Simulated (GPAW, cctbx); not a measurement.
# Bonding in Na2Li as X-rays see it

Aim: compute the bonding part of the density of Na2Li, find which reflections carry it, and see how it biases an ordinary refinement.

The start was made by putting kin elements into a known structure type; the compound need not exist, or be stable, in this form. All numbers below are calculated.

## Step 1: Find the equilibrium geometry

The density hangs on the geometry, so cell and atoms are relaxed first, with the symmetry held. The cutoff is set higher than for the density because stress converges slowly with plane waves.

Settings: GPAW 26.7.0, PBE, 670 eV, 4×2×2 k-points (along the axes of the calculation cell), Fermi–Dirac width 0.1 eV, BFGS to 0.03 eV/Å.

```text
cell
1.0
     0.000000000    0.000000000    5.463000000
    10.209000000    0.000000000    0.000000000
    -5.104500000    8.841253347    0.000000000
Na Li
2 1
Direct
0.500000000 0.666666667 0.333333333
0.500000000 0.333333333 0.666666667
0.000000000 0.000000000 0.000000000
```

```console
$ OMP_NUM_THREADS=1 mpirun -n 4 gpaw python run.py > gpaw.log
```

```text
BFGS:    0       -1.470790        0.769459
BFGS:    1       -1.488320        0.773887
BFGS:    2       -1.738762        0.820056
BFGS:    3       -2.005608        0.837270
...
BFGS:   17       -4.602226        0.391373
BFGS:   18       -4.664186        0.178216
BFGS:   19       -4.681960        0.006772
cell  3.4919 5.4986 5.4986  120.00 90.00 90.00
volume 91.431 A^3, largest force 0.000 eV/A, largest stress 0.04 GPa
```

The cell moved far, while the k-mesh and basis were chosen for the start, so the final shape may be somewhat biased.

After 19 steps the volume has changed by -81.5 % and the energy by -3.211 eV; the largest stress left is 0.04 GPa. It took 1.8 min on 4 cores of Intel(R) Xeon(R) Platinum 8488C (Sapphire Rapids) (shared host), peak memory 1.4 GiB.

Relaxed structure: P6/mmm (no. 191), a = 5.4986 Å, b = 5.4986 Å, c = 3.4919 Å, α = 90.00°, β = 90.00°, γ = 120.00°.

| atom | mult. | x | y | z |
| --- | --- | --- | --- | --- |
| Na1 | 2 | 2/3 | 1/3 | 1/2 |
| Li1 | 1 | 0 | 0 | 0 |

## Step 2: Density and charge transfer

X-rays see the whole electron density, so the PAW density is rebuilt with its core regions. Subtracting spherical free atoms from the same code cancels the cores and leaves the deformation density Δρ, the part due to bonding.

Settings: PBE, 550 eV, 7×5×5 k-points (along the axes of the calculation cell), Fermi–Dirac width 0.1 eV; primitive cell of 3 atoms.

```console
$ OMP_NUM_THREADS=1 mpirun -n 4 gpaw python run.py > gpaw.log
```

```text
|iter:   1|       0s |   -4.441221 | -0.49 |       |
|iter:   2|       0s |   -4.429016 | -2.71 | -1.46 |
|iter:   3|       1s |   -4.356492 | -2.70 | -1.49 |
...
|iter:   6|       2s |   -4.355763c| -6.26 | -3.56 |
|iter:   7|       2s |   -4.355763c| -7.30 | -4.08c|
|iter:   8|       2s |   -4.355763c| -8.04c| -5.22c|
```

```text
grid (40, 60, 60)  electrons 25.000  moved by bonding 0.154 e
deformation density beyond 0.5 A of the nuclei: max 0.007, min -0.010 e/A^3
atom        x       y       z   Voronoi charge  moment
Na1    0.5000  0.6667  0.3333      0.043       0.00
Na2    0.5000  0.3333  0.6667      0.043       0.00
Li3    0.0000  0.0000  0.0000     -0.085       0.00
mean inner potential of superposed free atoms 6.708 V
total magnetic moment 0.000 muB
```

Deformation density in a plane through the shortest contact of the Na atom at the origin, in 0.01 e/Å³ (clipped at ±99); x from -1.6 to 4.8 Å, y from 2.4 down to -2.4 Å:

```text
  .  -1  -1   0   0   1   1   1   1   1   1   0   0  -1  -1   .
 -1  -1  -1   0   0   1   1   1   1   1   1   0   0  -1  -1  -1
  0   0   0   0   0   0   1   1   1   1   0   0   0   0   0   0
  0   0   0   0   0   0   0   0   0   0   0   0   0   0   0   0
  0   0  -1  -1  -1  -1   0   0   0   0  -1  -1  -1  -1   0   0
  0   0  -1  -1   .  -1  -1   0   0  -1  -1   .  -1  -1   0   0
  0   0  -1   .   .  -1  -1   0   0  -1  -1   .   .  -1   0   0
  0   0  -1  -1   .  -1  -1   0   0  -1  -1   .  -1  -1   0   0
  0   0  -1  -1  -1  -1   0   0   0   0  -1  -1  -1  -1   0   0
  0   0   0   0   0   0   0   0   0   0   0   0   0   0   0   0
  0   0   0   0   0   0   1   1   1   1   0   0   0   0   0   0
 -1  -1  -1   0   0   1   1   1   1   1   1   0   0  -1  -1  -1
  .  -1  -1   0   0   1   1   1   1   1   1   0   0  -1  -1   .
```

Atoms in or within 0.15 Å of the plane: Na (0.0, 0.0), Na (3.2, 0.0) Å. Dots mark points within about 0.45 Å of a nucleus; large values next to them are atomic features.

Li gains most (-0.09 e) and Na loses most (+0.04 e), as electronegativity suggests. Along the shortest contact from the Na atom at the map's origin, Na–Na at 3.17 Å, Δρ is 0.00 e/Å³ at the midpoint: little piles up between the atoms, as is usual in a metallic crystal, which this run finds. Point values carry grid noise of about 0.01 e/Å³. The run needed 8 iterations, 9.2 s.

## Step 3: From the density to structure factors

The Fourier components of Δρ, added to those of the free atoms, give the static X-ray structure factors; the Mott–Bethe relation turns them into the Fourier components V of the potential that fast electrons feel.

```text
static structure factors of the conventional cell: F in electrons, V (Mott-Bethe) in volts
   h  k  l      d  |F| table  |F| free   |F| DFT   change   |V| free  |V| DFT  change %
   1  0  0  4.7619     7.504     7.517     7.430   -0.087     0.549    0.648     18.1
   0  0  1  3.4919    16.297    16.296    16.249   -0.047     1.653    1.681      1.7
   1  0  1  2.8159    10.452    10.426    10.368   -0.058     1.421    1.444      1.6
   1  1  0  2.7493    18.970    18.917    18.838   -0.078     2.305    2.335      1.3
   2  0  0  2.3810     6.483     6.453     6.452   -0.001     0.440    0.440      0.0
   1  1  1  2.1601    14.120    14.047    14.050    0.003     1.159    1.158     -0.1
   2  0  1  1.9672     9.179     9.131     9.136    0.005     0.945    0.944     -0.1
   2  1  0  1.7998     5.648     5.617     5.622    0.005     0.387    0.386     -0.2
   0  0  2  1.7460    15.712    15.627    15.641    0.013     1.432    1.430     -0.1
   1  0  2  1.6392     5.307     5.280     5.286    0.007     0.366    0.366     -0.2
   2  1  1  1.5998     8.179     8.135     8.144    0.008     0.752    0.751     -0.1
   3  0  0  1.5873    14.797    14.719    14.735    0.016     1.299    1.297     -0.2
   1  1  2  1.4739    14.033    13.962    13.974    0.012     1.202    1.201     -0.1
   3  0  1  1.4450    11.018    10.969    10.981    0.012     0.841    0.839     -0.1
```

The largest X-ray change is -0.09 e on 100, 1.2 % of |F|. For electrons V goes as (Z − F)/g², so a change of F counts against Z − F, which is small at low angle and wherever the atoms' terms cancel: |V| of 100 moves by +18.1 % (0.55 to 0.65 V) against -1.2 % in |F|. The last three rows change by 0.02 e or less, against 0.09 e at the top: the effect is concentrated at low angle. The tabulated Hartree–Fock atoms differ from the free DFT atoms by up to 0.08 e, so the choice of reference atom matters too.

## Step 4: Which functional?

The same geometry is run with other functionals, to see whether the bonding signal is larger than the spread between approximations. Free atoms are LDA for LDA and PBE otherwise; meta-GGAs and hybrids keep PBE cores. Any other changed setting is in the row's label.

| run | ΔF 100 (e) | ΔF 110 (e) | ΔF 101 (e) | q(Li) (e) | moved (e) | time |
| --- | --- | --- | --- | --- | --- | --- |
| PBE | -0.087 | -0.078 | -0.058 | -0.085 | 0.154 | 9.2 s |
| LDA | -0.082 | -0.078 | -0.055 | -0.076 | 0.139 | 7.4 s |
| SCAN | -0.085 | -0.065 | -0.062 | -0.084 | 0.197 | 14 s |

At the base's settings ΔF(100) spans -0.087 to -0.082 e, a spread of 6 % of the PBE value; over the three listed reflections the spread is at most 17 %, so sign and size hold across the functionals. Times are from shared hosts.

## Step 5: Refining ordinary atoms against data with bonding

Routine crystallography fits spherical atoms. To see the bias, intensities are simulated from tabulated atoms plus the DFT change ΔF, so that bonding alone can misfit (2988 reflections of the full sphere, merged to the counts below, to 0.5 Å, 1 % proportional noise plus counting noise, assumed isotropic U as listed, Δρ smeared by the mean U) and refined with cctbx over different ranges.

| range | data | R1 | GooF | U Na1 (true 0.0137) | U Li1 (true 0.0175) | largest shift (Å) | Δρ max, min (e/Å³) |
| --- | --- | --- | --- | --- | --- | --- | --- |
| all data | 183 | 0.0034 | 0.96 | 0.0137 | 0.0176 | 0.0000 | 0.02, -0.02 |
| low resolution, d > 0.84 | 49 | 0.0023 | 0.94 | 0.0137 | 0.0177 | 0.0000 | 0.02, -0.01 |
| high order, d < 0.75 | 117 | 0.0057 | 0.97 | 0.0137 | 0.0176 | 0.0000 | 0.02, -0.03 |
| occupancies free, d > 0.7 | 77 | 0.0025 | 0.97 | 0.0137 | 0.0174 | 0.0000 | 0.02, -0.01 |

With all data GooF is 0.96, so at this noise the bonding hardly shows; the top residual peak, near noise level, lies 1.69 Å from Na and 1.69 Å from Na, between them. No U is off by more than 3 s.u. at low resolution. Symmetry fixes every coordinate, so the shifts are zero by construction. With Na1 held at 1 and the scale free, the other occupancies refine to Li1 0.996(0.004), within three s.u. of full.

## Step 6: Answer

Bonding moves 0.15 e in the primitive cell of Na2Li and changes the structure factors of the conventional cell in the table above by at most 0.09 e (100, 1.2 %). The shortest bond, Na–Na, has Δρ = 0.00 e/Å³ at its midpoint, with no localised bond charge. At the base's settings ΔF(100) spans -0.087 to -0.082 e, a spread of 6 % of the PBE value; over the three listed reflections the spread is at most 17 %, so sign and size hold across the functionals. With all data GooF is 0.96, so at this noise the bonding hardly shows. Limits: static density, frozen cores, no spin–orbit coupling.

[Outputs are excerpts: Python notices, other lines and further rows are left out; steps that failed or that the build refused (PBEsol, TPSS) are not shown.]

[Logs are printed without paths, hosts, clocks, repeated set-up lines and the standing remarks that a program may print on its own settings, such as how far it seeks lower states.]
